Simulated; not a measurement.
# 1T-HfSSe monolayer in a perpendicular field

What dipole does a perpendicular field induce in the 1T-HfSSe monolayer, and does the gap follow? A positive field points along +c.

Method: plane-wave DFT, PBE-D3(BJ), built-in PAW.

Most raw output is cut from this account.

**1. The structure**

The cell holds 3 atoms: 1 Se, 1 Hf and 1 S. Cell: a = 3.700 Å, b = 3.700 Å, c = 37.762 Å, α = 90.0°, β = 90.0°, γ = 120.0°. Vacuum lies along c.

**2. Relaxation**

The starting cell is a guess, so the in-plane lattice and the atoms are relaxed first, with the slab cut off from its images along the normal.

Contents of input.yaml:

```yaml
crystal:
  lattice:
    - [3.7, 0.0, 0.0]
    - [-1.85, 3.204293994, 0.0]
    - [0.0, 0.0, 37.7621215742]
  atoms:
    - { symbol: Se, position: [0.6666666667, 0.3333333333, 0.4554828829] }
    - { symbol: Hf, position: [0.0, 0.0, 0.5032135892] }
    - { symbol: S, position: [0.3333333333, 0.6666666667, 0.5445171171] }
  periodic: [true, true, false]
kpoints:
  mp_grid: { grid: [12, 12, 1] }
hamiltonian:
  xc: pbe
  dispersion: d3bj
scf:
  occupations: { method: fermi_dirac, width: 0.05 }
  convergence: { dr2_threshold: 1.0e-09 }
relax:
  f_tol: 0.004
  max_steps: 90
  cell: {}
output:
  write_potential: true
  write_density: true
  volumetric_format: npy
```

On the command line:

```console
dft run input.yaml --threads 2 --pin off --max-ram 3072MiB --backend cpu --events-out ev --progress --plain --runs-dir out
```

Elapsed: 62 s, on 2 threads of Intel Xeon Platinum 8375C at 2.90GHz (Ice Lake), shared host; peak memory 0.78 GiB.

Step by step:

| step | energy less that of the first step (eV) | largest force component (eV/Å) | volume (Å³) |
| --- | --- | --- | --- |
| 1 | 0.0000 | 1.7984 | 447.70 |
| 2 | -0.3134 | 0.3290 | 444.47 |
| 3 | -0.3207 | 0.0269 | 443.20 |
| 4 | -0.3210 | 0.0058 | 442.03 |
| 5 | -0.3210 | 0.0021 | 441.56 |
| 6* | -0.3209 | 0.0021 | 441.56 |

Relaxation steps marked * repeat the geometry before them on a plane-wave basis chosen anew for their cell, so energy and pressure can jump there.

The run keeps the 6 symmetry operations that it works with, so distortions that break them were not tested.

| cell as run | before | after | change |
| --- | --- | --- | --- |
| a (Å) | 3.700 | 3.675 | -0.7 % |
| b (Å) | 3.700 | 3.675 | -0.7 % |

The atoms that moved most (Å, along periodic axes as changes of fractional coordinates times the final cell, across vacuum about the mean position):

```csv
atom,dx,dy,dz,length
Se1,0.000,0.000,0.164,0.164
S3,0.000,0.000,-0.161,0.161
```

Final coordinates:

```
Se Hf S
1.0
     3.67453    0.00000    0.00000
    -1.83727    3.18224    0.00000
     0.00000    0.00000   37.76212
Se Hf S
1 1 1
Direct
  0.66667 0.33333 0.45983
  0.00000 0.00000 0.50314
  0.33333 0.66667 0.54025
```

The lattice constant a goes from 3.700 to 3.675 Å.

**3. Single point, field 0**

A sawtooth potential applies the field, turning back in the middle of the vacuum. With the dipole correction the typed value is the field outside the slab. The induced dipole is small, so the SCF threshold is tight.

The cell differs from the one that the last finished run ended in (c 37.762 → 21.037 Å).

Contents of input.yaml:

```yaml
crystal:
  lattice:
    - [3.6745320508, 0.0, 0.0]
    - [-1.8372660254, 3.182238103, 0.0]
    - [0.0, 0.0, 21.0368847483]
  atoms:
    - { symbol: Se, position: [0.6666666667, 0.3333333333, 0.4278199984] }
    - { symbol: Hf, position: [0.0, 0.0, 0.505567922] }
    - { symbol: S, position: [0.3333333333, 0.6666666667, 0.5721800016] }
kpoints:
  mp_grid: { grid: [18, 18, 1] }
  band_path:
    path: [[0, 0, 0], [0.5, 0, 0], [0.33333333, 0.33333333, 0], [0, 0, 0]]
    npoints: 16
hamiltonian:
  xc: pbe
  dispersion: d3bj
scf:
  occupations: { method: fermi_dirac, width: 0.02585 }
  convergence: { dr2_threshold: 1.0e-10 }
efield:
  axis: 3
  dipole_correction: true
  ramp_position: 0.97
  ramp_width: 0.06
  amplitude: 0
output:
  dos: { projected: true, e_range: [-6, 5] }
  write_potential: true
  write_density: true
  volumetric_format: npy
  elf: true
```

It took 17 s on 2 threads; peak memory 0.67 GiB; 33 s of CPU time.

Numbers from this step:

| Item | Value |
| --- | --- |
| dipole along the normal | 7.56e-4 e·Å |
| gap along the path | 0.7274 eV |
| smallest direct gap along the path | 1.600 eV |
| ionisation energy, upper face | 5.708 eV |
| electron affinity, upper face | 4.981 eV |
| gap, the smaller of path and mesh | 0.7274 eV |

Running mean over a fixed 2.8 Å (it still follows the layers) of the planar mean; the ramp of the sawtooth is left out. The electron's electrostatic potential energy less the Fermi level by z:

z (Å), electron's electrostatic potential energy less the Fermi level (eV) and a bar from the least value:
```
      3.0       5.37 ##############################
      3.5       5.37 ##############################
      4.0       5.37 ##############################
      4.5       5.37 ##############################
      5.0       5.37 ##############################
      5.5       5.36 ##############################
      6.0       5.33 ##############################
      6.5       5.19 ##############################
      7.0       4.54 ############################
      7.5       3.23 #########################
      8.0       1.66 #####################
      8.5      -0.17 #################
      9.0      -2.50 ############
      9.5      -5.03 ######
     10.0      -6.53 ##
     10.5      -7.31 #
     11.0      -7.53 
     11.5      -6.56 ##
     12.0      -4.14 ########
     12.5      -1.44 ##############
     13.0       0.88 ####################
     13.5       3.00 ########################
     14.0       4.62 ############################
     14.5       5.21 ##############################
     15.0       5.33 ##############################
     15.5       5.35 ##############################
     16.0       5.36 ##############################
     16.5       5.36 ##############################
     17.0       5.36 ##############################
     17.5       5.36 ##############################
     18.0       5.36 ##############################
```

The density of states has structure finer than the step of the table below, so its rows give means over 0.25 eV, whole bins alone (the curve runs from -6 to 2.35 eV). Peaks (eV: height): -3.900: 10.1, -3.110: 11.4, -3.050: 11.0, -2.660: 4.48, -2.000: 5.02, -1.510: 4.02, -1.230: 5.04.

Table of density of states by energy, zero at the Fermi level of the run, which the smearing sets inside the gap; means over each step:

energy (eV), density of states (states/eV a cell) and a bar:
```
    -5.75        0.0 
    -5.50        0.3 #
    -5.25        1.1 #####
    -5.00        1.3 #######
    -4.75        2.4 ############
    -4.50        2.2 ###########
    -4.25        0.9 #####
    -4.00        6.0 ##############################
    -3.75        1.6 ########
    -3.50        1.2 ######
    -3.25        5.9 ##############################
    -3.00        5.7 ############################
    -2.75        2.8 ##############
    -2.50        1.4 #######
    -2.25        1.8 #########
    -2.00        3.4 #################
    -1.75        2.8 ##############
    -1.50        3.2 ################
    -1.25        2.6 #############
    -1.00        0.7 ###
    -0.75        0.4 ##
    -0.50        0.3 #
    -0.25        0.0 
     0.00        0.0 
     0.25        0.0 
     0.50        1.0 #####
     0.75        1.2 ######
     1.00        1.4 #######
     1.25        2.4 ############
     1.50        1.5 ########
     1.75        1.4 #######
     2.00        1.5 ########
```

Projected DOS per atom over height of the atomic layer and energy from the Fermi level. Layers: Se Hf S from below.

Ten even steps from '0' (0.00 states/eV) to '9' (3.00 states/eV), each cell a mean:
```
030
030
050
030
020
000
000
000
000
402
612
612
201
323
469
012
536
112
123
011
000
000
```
Columns: height of the atomic layer (Å) from 9 to 12.0 (not evenly spaced); rows upwards: energy from the Fermi level (eV) from -5.96 to 2.32.

The electronic bands at the labelled points (eV, zero at the Fermi level of the run, which the smearing sets inside the gap):

| point | band 21 | band 22 | band 23 | band 24 | band 25 | band 26 | band 27 | band 28 |
| --- | --- | --- | --- | --- | --- | --- | --- | --- |
| Γ | -3.22 | -1.64 | -0.35 | -0.35 | 1.25 | 1.25 | 1.82 | 4.19 |
| halfway | -3.05 | -2.98 | -1.29 | -1.29 | 0.80 | 2.50 | 2.70 | 4.11 |
| M | -3.11 | -3.05 | -2.02 | -1.48 | 0.38 | 3.21 | 3.31 | 5.07 |
| halfway | -3.26 | -2.87 | -2.49 | -2.08 | 1.25 | 2.93 | 3.10 | 4.63 |
| K | -3.94 | -2.68 | -2.56 | -2.47 | 2.01 | 2.55 | 2.80 | 4.87 |
| halfway | -3.35 | -2.87 | -1.98 | -1.31 | 1.46 | 1.88 | 3.17 | 4.10 |
| Γ | -3.22 | -1.64 | -0.35 | -0.35 | 1.25 | 1.25 | 1.82 | 4.19 |

Valence density in the ca plane at fractional y = 0.000, with atoms of Hf within 0.2 Å of it. It is the smooth field of the valence electrons, not physical close to the nuclei.

Ten steps, logarithmic in the rise over the least value, from '0' (0 e/Å³) to '9' (29 e/Å³), each cell a mean:
```
00000000000000000000014798620000000000000000
00000000000000000000012566410000000000000000
00000000000000000001111222111000000000000000
00000000000000000011111111111100000000000000
00000000000000000011111101111110000000000000
00000000000000000011111101111110000000000000
00000000000000000001111111111100000000000000
00000000000000000000111344211000000000000000
00000000000000000000013687520000000000000000
00000000000000000000014899720000000000000000
```
Columns run along c (16.0 Å, from fractional 0.09 to 0.85 of the cell), rows up along a (3.7 Å). Atoms in or near the plane, at fractional coordinates: Hf at (0.51, 0.00).

Electrostatic potential energy in the ca plane at fractional y = 0.000, with atoms of Hf within 0.2 Å of it. With pseudopotentials it is smooth inside the atoms' cores, unlike the true potential.

Ten even steps from '0' (-33 eV) to '9' (5 eV), each cell a mean:
```
99999999999999999999862000047999999999999999
99999999999999999999875100268999999999999999
99999999999999999999887544678999999999999999
99999999999999999998888877888899999999999999
99999999999999999987788888888899999999999999
99999999999999999988788888888899999999999999
99999999999999999998888766788999999999999999
99999999999999999999886312478999999999999999
99999999999999999999873000058999999999999999
99999999999999999999861000037899999999999999
```
Columns run along c (16.0 Å, from fractional 0.09 to 0.85 of the cell; values clipped at the 3rd and 97th percentile), rows up along a (3.7 Å). Atoms in or near the plane, at fractional coordinates: Hf at (0.51, 0.00).

ELF in the ca plane at fractional y = 0.000, with atoms of Hf within 0.2 Å of it. It is the smooth field of the valence electrons, not physical close to the nuclei.

Ten even steps from '0' (0.00) to '9' (0.83), each cell a mean:
```
00000000000000000001105999820000000000000000
00000000000000000123322688512321000000000000
00000000000000002457763222246653100000000000
00000000000000024688886312479876310000000000
00000000000000135788887423689987420000000000
00000000000000125788887423689986410000000000
00000000000000013577874211368864210000000000
00000000000000001235542455324432000000000000
00000000000000000012213899721110000000000000
00000000000000000000005999930000000000000000
```
Columns run along c (16.0 Å, from fractional 0.09 to 0.85 of the cell), rows up along a (3.7 Å). Atoms in or near the plane, at fractional coordinates: Hf at (0.51, 0.00).

The gap is 0.73 eV, with the valence edge 5.71 eV and the conduction edge 4.98 eV under the upper vacuum level. Spin-orbit coupling, left out in this run, matters for the bands of elements this heavy.

**4. Single point, field 0.1 V/Å**

input.yaml: that of step 3 with these lines changed.

```diff
@@ -25,5 +25,4 @@
   ramp_width: 0.06
-  amplitude: 0
+  amplitude: 0.1
 output:
-  dos: { projected: true, e_range: [-6, 5] }
   write_potential: true
@@ -31,2 +30 @@
   volumetric_format: npy
-  elf: true
```

The job ended after 18 s (2 threads; peak memory 0.67 GiB; 36 s of CPU time).

The dipole is 0.0329 e·Å, and the gap 0.733 eV.

**5. Single point, field -0.1 V/Å**

input.yaml: that of step 4 with these lines changed.

```diff
@@ -25,3 +25,3 @@
   ramp_width: 0.06
-  amplitude: 0.1
+  amplitude: -0.1
 output:
```

It took 17 s on 2 threads; peak memory 0.66 GiB.

The dipole is -0.0313 e·Å, and the gap 0.722 eV.

**6. Response, atoms held**

This step: plane-wave DFT, PBE-D3(BJ), built-in PAW; response to a field along the normal, atoms held.

The dipoles give the slope, and the difference of two potentials shows where the field is screened.

This step gave:

```
equivalent conductor thickness p/(ε₀AE) : 4.967 Å
distance between the outer atoms        : 3.037 Å
```

Table of dipole of the cell by applied field:

| applied field (V/Å) | dipole of the cell (e·Å) |
| --- | --- |
| -0.1000 | -0.0313 |
| 0.0000 | 7.6e-4 |
| 0.1000 | 0.0329 |

Local field over the applied field, running mean. From the potentials at -0.1 and 0.1 V/Å; running mean over 2.5 Å. The local field over applied field by z:

z (Å), local field over applied field and a bar:
```
      4.5      0.999 ##############################
      5.0      0.996 ##############################
      5.5      0.989 ##############################
      6.0      0.969 #############################
      6.5      0.917 ###########################
      7.0      0.810 ########################
      7.5      0.650 ###################
      8.0      0.472 #############
      8.5      0.297 ########
      9.0      0.157 ###
      9.5      0.082 #
     10.0      0.060 
     10.5      0.056 
     11.0      0.071 
     11.5      0.107 ##
     12.0      0.191 ####
     12.5      0.332 #########
     13.0      0.504 ##############
     13.5      0.680 ####################
     14.0      0.834 #########################
     14.5      0.931 ############################
     15.0      0.976 #############################
     15.5      0.992 ##############################
     16.0      0.998 ##############################
     16.5      0.999 ##############################
```

Electrons, planar mean, per unit field. The induced electron density by z:

z (Å), induced electron density (e/Å³ per V/Å) and a bar from the least value:
```
     4.09    0.00000 ###############
     4.53    0.00000 ###############
     4.97    0.00001 ###############
     5.41    0.00004 ###############
     5.84    0.00010 ###############
     6.28    0.00026 ################
     6.72    0.00063 ##################
     7.16    0.00143 #####################
     7.60    0.00278 ##########################
     8.03    0.00370 ##############################
     8.47    0.00219 ########################
     8.91    0.00075 ##################
     9.35    0.00059 #################
     9.79   -0.00027 ##############
    10.23   -0.00082 ############
    10.81    0.00028 ################
    11.25    0.00039 #################
    11.69   -0.00047 #############
    12.13   -0.00073 ############
    12.56   -0.00279 ####
    13.00   -0.00371 
    13.44   -0.00243 #####
    13.88   -0.00115 ##########
    14.32   -0.00047 #############
    14.76   -0.00018 ##############
    15.19   -0.00007 ###############
    15.63   -0.00002 ###############
    16.07   -0.00001 ###############
    16.51    0.00000 ###############
    16.95    0.00000 ###############
```

The smaller of the gaps on the path and on the k-mesh, counted as 0 under 0.03 eV. The gap by applied field:

```csv
applied field (V/Å),gap (eV)
-0.1000,0.722
0.0000,0.727
0.1000,0.733
```

By hand: between -0.1 and 0.1 V/Å the dipole changes by 0.06420 e·Å, a slope of 0.3210 e·Å²/V. A perfect conductor of thickness t has p = ε₀AEt, so t = 180.95 × 0.3210 / 11.693 = 4.97 Å (e/ε₀ = 180.95 V·Å, A in Å²).

The induced dipole is that of a conductor 4.97 Å thick.

**7. Outcome**

- gap without field: 0.727 eV
- ionisation energy, upper face: 5.71 eV
- electron affinity, upper face: 4.98 eV
- equivalent conductor thickness, atoms held: 4.97 Å

What this shows: The induced dipole equals that of a perfect conductor 4.97 Å thick, while the outer atoms lie 3.04 Å apart; an out-of-plane ε follows only once a thickness t is chosen, by 1 − 1/ε = 4.97 Å / t. The gap stays within 0.01 eV of 0.73 eV over the fields run, up to 0.1 V/Å in size. Semilocal functionals give gaps that are too small, and excitons are not included. Spin-orbit coupling is left out, which matters for the bands of elements this heavy.

[Logs are printed without paths, hosts, clocks, repeated set-up lines and the standing remarks that a program may print on its own settings, such as how far it seeks lower states.]

[Hosts, paths, dates, database ids (printed as entryN), source tags and the programs' standing remarks are cut or masked in the printed files.]

[Maps of the electrostatic potential energy from the program leave out the sawtooth potential of an applied field or a dipole correction, so their vacuum need not be flat; planar profiles and work functions include it.]

[The density of states shown here was stored with 400 of the rows of the run's finer table, so its peaks can read low, often by over a quarter, or be missed, and its means over a window can be off by a tenth or more.]
